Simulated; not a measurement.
# Dielectric function and optical constants of LiF (Griceite)

Aim: the dielectric function of LiF (Griceite), and the optical constants that follow from it.

Method: DFT, PBE, plane-wave PAW, default files, scalar-relativistic, independent-particle optical response without local fields.

### Step 1. The structure

Symmetry: Fm-3m, No. 225, cubic system. Conventional cell: a = 4.028 Å, b = 4.028 Å, c = 4.028 Å, α = 90.00°, β = 90.00°, γ = 90.00°. F has 6 Li at 2.01 Å nearest. Li has 6 F at 2.01 Å nearest. Farther neighbours, and contacts between anions beyond the nearest, are not listed.

### Step 2. Ground state and bands

First the ground state: is it a metal or has it a gap?

This step: DFT, PBE, plane-wave PAW, default files, scalar-relativistic, ground state.

input.yaml

```yaml
crystal:
  lattice:
    - [0.0, 2.014, 2.014]
    - [2.014, 0.0, 2.014]
    - [2.014, 2.014, 0.0]
  atoms:
    - { symbol: F, position: [0.5, 0.5, 0.5] }
    - { symbol: Li, position: [0.0, 0.0, 0.0] }
kpoints:
  mp_grid: { grid: [10, 10, 10] }
  band_path:
    path:
      - [[0.0, 0.0, 0.0], [0.5, 0.0, 0.5], [0.5, 0.25, 0.75], [0.375, 0.375, 0.75], [0.0, 0.0, 0.0], [0.5, 0.5, 0.5], [0.625, 0.25, 0.625], [0.5, 0.25, 0.75], [0.5, 0.5, 0.5], [0.375, 0.375, 0.75]]
      - [[0.625, 0.25, 0.625], [0.5, 0.0, 0.5]]
    npoints: 6
scf:
  occupations: { method: fermi_dirac, width: 0.05 }
  n_extra_bands: 6
hamiltonian:
  xc: pbe
  pseudopotentials: { kind: paw }
output:
  forces: true
  stress: true
  populations: true
  write_bands: true
  write_density: true
  write_potential: true
  elf: true
  volumetric_format: npy
```

Launch:

```
> dft run input.yaml --threads 4 --pin off --max-ram 8192MiB --backend cpu --events-out ev --progress --plain --runs-dir out
```

The program printed:

```text
scf.n_extra_bands = 6 over 5 filled bands (N_el = 10.0): the run solves 11 bands
Engine: dft, x86_64-unknown-linux-gnu
Pseudopotentials: kind: paw
Pseudopotential: F, paw, valence charge 7, recommended cutoff 420 eV (normal), F.paw
Pseudopotential: Li, paw, valence charge 3, recommended cutoff 420 eV (normal), Li.paw
Functional definition: PBE
  parameter kappa = 0.804
  parameter beta = 0.066725
  exchange = pbe_x(kappa = kappa, mu = beta*pi^2/3)
  correlation = pbe_c(beta = beta)
Crystal: 2 atoms, lattice volume = 16.338 Å³
Basis set: ecut = 420 eV, 331 PW (Γ), exchange–correlation on 40×40×40 points (8 copies of the dense FFT grid, shifted against one another)
Bands: 11, of which v1, the nominal top of the filled ones, is band 5 counted from 1 (4 counted from 0)
Symmetry: 48 space group operations
Space group: Fm-3m (ITA 225), of the structure as read, at distance tolerance 2.5e-5 Å
k-points: 47 of 1000
Non-local potential: F, projectors of the file, l = 0: 2, l = 1: 2, l = 2: 1
Non-local potential: Li, projectors of the file, l = 0: 3, l = 1: 2, l = 2: 1
PAW form: soft (Blöchl's): semilocal exchange-correlation on the pseudo side does not see the compensation charge
PAW one-centre angular grid: F, 110 points (default); XC on 64 Gauss nodes
PAW one-centre angular grid: Li, 110 points (default); XC on 64 Gauss nodes
Initial density: superposition of atomic densities (neutral atoms: chi_scale 0, normalization atom), corrected by the library's trained network
Initial wavefunctions: pseudopotential atomic-orbital guess
Functional: x = pbe(κ = 0.804, μ = 0.219515), c = pbe(β = 0.066725)
SCF iter   1: F=—  HF=-1016.167624 eV  |F-HF|=—  |Δ(HF+E_count)|=         —  Δρ=8.75e-4  dr2=5.84e-5  ethr=1.77e-3  ⟨swp⟩=5.3  Hψ=3009  notcnv=0  defer=18
preconditioner: auto → none  [insulator: Δε(μ)=9.078 eV  Ē_g=26.321 eV  σ=0.050 eV  W_gap=1.00  n_scr=0 (ndim 8)  ℏωp=26.0 eV  f_vac=0.000  D(μ)=0.00/eV (n_scr^D=0)  ε∞_Penn≈2.0]
SCF iter   2: F=—  HF=-1016.167605 eV  |F-HF|=—  |Δ(HF+E_count)|=   1.92e-5  Δρ=1.34e-3  dr2=1.79e-4  ethr=5.84e-7  ⟨swp⟩=2.1  Hψ=1047  notcnv=0  defer=36
SCF iter   3: F=—  HF=-1016.167574 eV  |F-HF|=—  |Δ(HF+E_count)|=   3.14e-5  Δρ=6.46e-4  dr2=4.21e-5  ethr=5.84e-7  ⟨swp⟩=2.3  Hψ=601  notcnv=0  defer=36
SCF iter   4: F=—  HF=-1016.167585 eV  |F-HF|=—  |Δ(HF+E_count)|=   1.15e-5  Δρ=1.87e-4  dr2=3.03e-6  ethr=4.21e-7  ⟨swp⟩=2.4  Hψ=609  notcnv=0  defer=36
SCF iter   5: F=—  HF=-1016.167589 eV  |F-HF|=—  |Δ(HF+E_count)|=   3.34e-6  Δρ=1.64e-4  dr2=2.89e-6  ethr=3.03e-8  ⟨swp⟩=1.2  Hψ=462  notcnv=0  defer=36
SCF iter   6: F=—  HF=-1016.167588 eV  |F-HF|=—  |Δ(HF+E_count)|=   5.98e-7  Δρ=8.12e-5  dr2=7.16e-7  ethr=2.89e-8  ⟨swp⟩=1.0  Hψ=445  notcnv=0  defer=36
SCF iter   7: F=-1016.167588 eV  HF=-1016.167588 eV  |F-HF|=3.26e-8  |Δ(HF+E_count)|=   2.12e-7  Δρ=1.86e-5  dr2=3.75e-8  ethr=1.00e-9  ⟨swp⟩=6.9  Hψ=2693  notcnv=0
SCF 1 converged in 7 iterations: F = -1016.167588 eV  dr2 = 3.75e-8
  greatest PAW one-centre occupation: 1.000 electrons in one spin orbital (limit 2), on the Li atom at site 1 (counted from 0), in its partial waves of l = 0
NSCF: frozen V_eff on 62 k-points
SCF converged after 7 iterations
Free energy (F): -1016.167588 eV
Harris-Foulkes:  -1016.167588 eV  (|F-HF|=3.26e-8)
Internal energy: -1016.167588 eV  (E = F + TS)
E sigma→0 (E₀):  -1016.167588 eV
Fermi energy:    5.638276 eV
--- Per-component energies (eV) ---
  E_band       = -117.693375
  E_kinetic    = 230.620010
  E_local      = -640.973356  (includes V_loc(G=0)·N_el)
  E_nonlocal   = 40.381560
  E_hartree    = 224.579233
  E_xc         = -91.833923
  E_vxc        = -117.800865  (∫ρ·V_xc dr)
  E_paw        = -221.813643  (= ΣΔE_a)
  E_vpaw       = -79.076106  (= ΣTr[D̂ρ^β])
  E_aug_tail   = 0.002217  (compensation charges beyond the density's cutoff)
  E_ewald      = -557.129686
  E_smearing   = -0.000000  (= −TS)
  E_closure    = 0.000000  (closes the sum)
  Σ components = -1016.167588   (vs F -1016.167588, Δ=0.00e0)
--- Forces (eV/Å), atoms counted from 1 ---
  atom   1  F      0.00000000     0.00000000     0.00000000
  atom   2  Li    -0.00000000     0.00000000     0.00000000
  max |Σ_I F_I| component: 3.86e-29 eV/Å
--- Stress (GPa, compression-positive) ---
        2.120211      -0.000000       0.000000
        0.000000       2.120211      -0.000000
       -0.000000       0.000000       2.120211
  P = ⅓ Tr σ = 2.1202 GPa (21.202 kbar)
--- Band table (eV; the first three rows and the last of 47) ---
  k-point 0: bands = [... 1 lower, -18.9697, 0.9979, 0.9979, 0.9979, 10.0871, 24.9531, 24.9531, 24.9531, ... 2 higher]
  k-point 1: bands = [... 1 lower, -18.9311, 0.7104, 0.9751, 0.9751, 10.3803, 22.2914, 23.7120, 23.7120, ... 2 higher]
  k-point 2: bands = [... 1 lower, -18.8276, 0.0213, 0.9169, 0.9169, 11.0347, 19.8263, 22.2242, 22.2242, ... 2 higher]
  k-point 46: bands = [... 1 lower, -18.2981, -1.3722, -0.7583, 0.1841, 15.9411, 16.2642, 18.4474, 20.3414, ... 2 higher]
--- Löwdin populations: 2 sites ---
  site symbol       q [e]
     0      F      7.7256
     1     Li      2.2178
  spilling = 0.005656 (of n_electrons = 10.000000)
```

Run time: 0.33 s. Hardware: 4 threads of Intel Xeon 6975P-C (Granite Rapids), shared host; peak memory 0.36 GiB; 0.79 s of CPU time.

Read from the output:

```
free energy                  : -1016.1676 eV
Fermi energy                 : 5.638 eV
gap by band count            : 9.089 eV
electrons                    : 10
symmetry operations          : 48
pressure                     : 2.120 GPa
gap on the k-mesh            : 9.089 eV
volume                       : 16.34 Å³
gap on the path              : 9.088 eV
least direct gap on the path : 9.089 eV
```

There is a gap, 9.09 eV on the path, so no carriers' term is needed. The cell is left with a pressure of 2.1 GPa, as it stands unrelaxed at this level.

The electronic bands at the labelled points (eV, zero at the Fermi level; v1 is the highest filled band, c1 the lowest empty one):

```
    point     v3     v2     v1     c1     c2     c3
        Γ  -4.64  -4.64  -4.64   4.45  19.32  19.32
  halfway  -6.07  -5.15  -5.15   6.78  14.13  15.10
        X  -7.64  -5.64  -5.64  10.18  11.86  12.81
  halfway  -7.38  -5.97  -5.54  10.21  11.09  12.81
        W  -6.71  -6.71  -5.43  10.43  10.43  12.81
  halfway  -7.02  -6.35  -5.41  10.16  10.30  13.33
        K  -7.13  -6.20  -5.37   9.86  10.28  13.79
  halfway  -6.14  -5.40  -4.72   6.45  12.34  15.29
        Γ  -4.64  -4.64  -4.64   4.45  19.32  19.32
  halfway  -6.01  -4.76  -4.76   5.71  13.31  15.92
        L  -7.16  -4.87  -4.87   6.16  12.10  14.27
  halfway  -7.01  -5.67  -5.05   7.51  11.27  14.39
        U  -7.13  -6.20  -5.37   9.86  10.28  13.79
  halfway  -7.02  -6.35  -5.41  10.16  10.30  13.33
        W  -6.71  -6.71  -5.43  10.43  10.43  12.81
  halfway  -6.96  -5.86  -5.12   7.89  11.11  14.33
        L  -7.16  -4.87  -4.87   6.16  12.10  14.27
  halfway  -7.01  -5.67  -5.05   7.51  11.27  14.39
        K  -7.13  -6.20  -5.37   9.86  10.28  13.79
jump to U  -7.13  -6.20  -5.37   9.86  10.28  13.79
  halfway  -7.51  -5.81  -5.56  10.20  11.20  13.04
        X  -7.64  -5.64  -5.64  10.18  11.86  12.81
```

The electronic bands as a text plot (rows in eV, shown from -7.6 to 10.4 only):

```
   10.1 |        +++++++++                     +++++         ++++
    9.3 |       +                             +
    8.6 |     ++          +                  +      +       +
    7.8 |                  ++               +        +     +
    7.1 |    +                             +          +   +
    6.3 |                    ++        ++++            +++
    5.6 |  ++                  +      +
    4.8 |++                     ++++++
    4.0 |
    3.3 |
    2.5 |
    1.8 |
    1.0 |
    0.3 |
   -0.5 |
   -1.2 |
   -2.0 |
   -2.7 |
   -3.5 |
   -4.2 |
   -5.0 |*****           ***********************    **********
   -5.8 |    ************  *****      *     **  **** **    ** ***
   -6.5 |     **    ***********        *      *******        *
   -7.3 |       ****** ***              **********   ************
         Γ       X    W  K        Γ      L     U  W     L   K|U X
```

ELF in the ac plane of the conventional cell at fractional y = 0.000, with atoms of F and Li within 0.2 Å of it. It is the smooth field of the valence electrons, not physical close to the nuclei.

Values in units of 1e-1, 14 rows by 14 columns, each cell a mean:
```
9.3 6.5 1.1 2.3 6.7 7.9 7.1 6.5 7.7 7.8 5.1 1.0 3.0 8.3
3.7 1.7 0.3 1.6 5.2 7.3 7.9 7.9 7.9 6.8 3.5 0.6 0.8 3.0
1.0 0.8 0.5 0.7 2.7 5.2 6.7 7.0 6.3 4.2 1.4 0.4 0.6 1.0
5.4 4.7 2.8 0.9 0.7 1.6 2.3 2.4 2.0 1.0 0.4 1.4 3.5 5.1
7.9 7.5 6.0 2.8 0.5 0.3 1.1 1.7 0.9 0.3 1.0 4.2 6.8 7.8
7.2 7.8 7.5 4.7 0.8 1.7 6.5 7.5 4.8 0.9 2.0 6.3 7.9 7.7
5.4 7.2 7.9 5.4 1.0 3.7 9.3 9.9 7.5 1.7 2.4 7.0 7.9 6.5
6.5 7.7 7.8 5.1 1.0 3.0 8.3 9.3 6.5 1.1 2.3 6.7 7.9 7.1
7.9 7.9 6.8 3.5 0.6 0.8 3.0 3.7 1.7 0.3 1.6 5.2 7.3 7.9
7.0 6.3 4.2 1.4 0.4 0.6 1.0 1.0 0.8 0.5 0.7 2.7 5.2 6.7
2.4 2.0 1.0 0.4 1.4 3.5 5.1 5.4 4.7 2.8 0.9 0.7 1.6 2.3
1.7 0.9 0.3 1.0 4.2 6.8 7.8 7.9 7.5 6.0 2.8 0.5 0.3 1.1
7.5 4.8 0.9 2.0 6.3 7.9 7.7 7.2 7.8 7.5 4.7 0.8 1.7 6.5
9.9 7.5 1.7 2.4 7.0 7.9 6.5 5.4 7.2 7.9 5.4 1.0 3.7 9.3
```

Electrostatic potential energy in the ac plane of the conventional cell at fractional y = 0.000, with atoms of F and Li within 0.2 Å of it. With pseudopotentials it is smooth inside the atoms' cores, unlike the true potential.

Values in eV, 14 rows by 14 columns, each cell a mean:
```
-28 -19  -5   5   4 -19 -36 -38 -31  -8   6   2 -10 -23
-13  -7   2   6   7  -2 -19 -24 -12   4   7   5  -2 -10
  1   3   5   7   7   7   4   2   5   7   7   6   5   2
  6   6   7   7   7   6   5   4   5   6   7   7   7   6
-12  -3   6   7   5   2  -5  -7  -2   4   6   7   4  -8
-35 -25  -3   6   3  -7 -19 -22 -14  -2   5   5 -12 -31
-39 -35 -12   6   1 -13 -28 -33 -22  -7   4   2 -24 -38
-38 -31  -8   6   2 -10 -23 -28 -19  -5   5   4 -19 -36
-24 -12   4   7   5  -2 -10 -13  -7   2   6   7  -2 -19
  2   5   7   7   6   5   2   1   3   5   7   7   7   4
  4   5   6   7   7   7   6   6   6   7   7   7   6   5
 -7  -2   4   6   7   4  -8 -12  -3   6   7   5   2  -5
-22 -14  -2   5   5 -12 -31 -35 -25  -3   6   3  -7 -19
-33 -22  -7   4   2 -24 -38 -39 -35 -12   6   1 -13 -28
```

(Continued in part 2 of 2.)

[Long decimals in the printed logs are rounded to 6 places.]

[Logs are printed without paths, hosts, clocks, repeated set-up lines and the standing remarks that a program may print on its own settings, such as how far it seeks lower states.]

[Hosts, paths, dates, database ids (printed as entryN), source tags and the programs' standing remarks are cut or masked in the printed files.]

[Where the starting crystal was built by hand or by swapping elements, it need not be the compound's stable phase.]

[The count of steps not shown may lack steps that the program refused or didn't finish.]
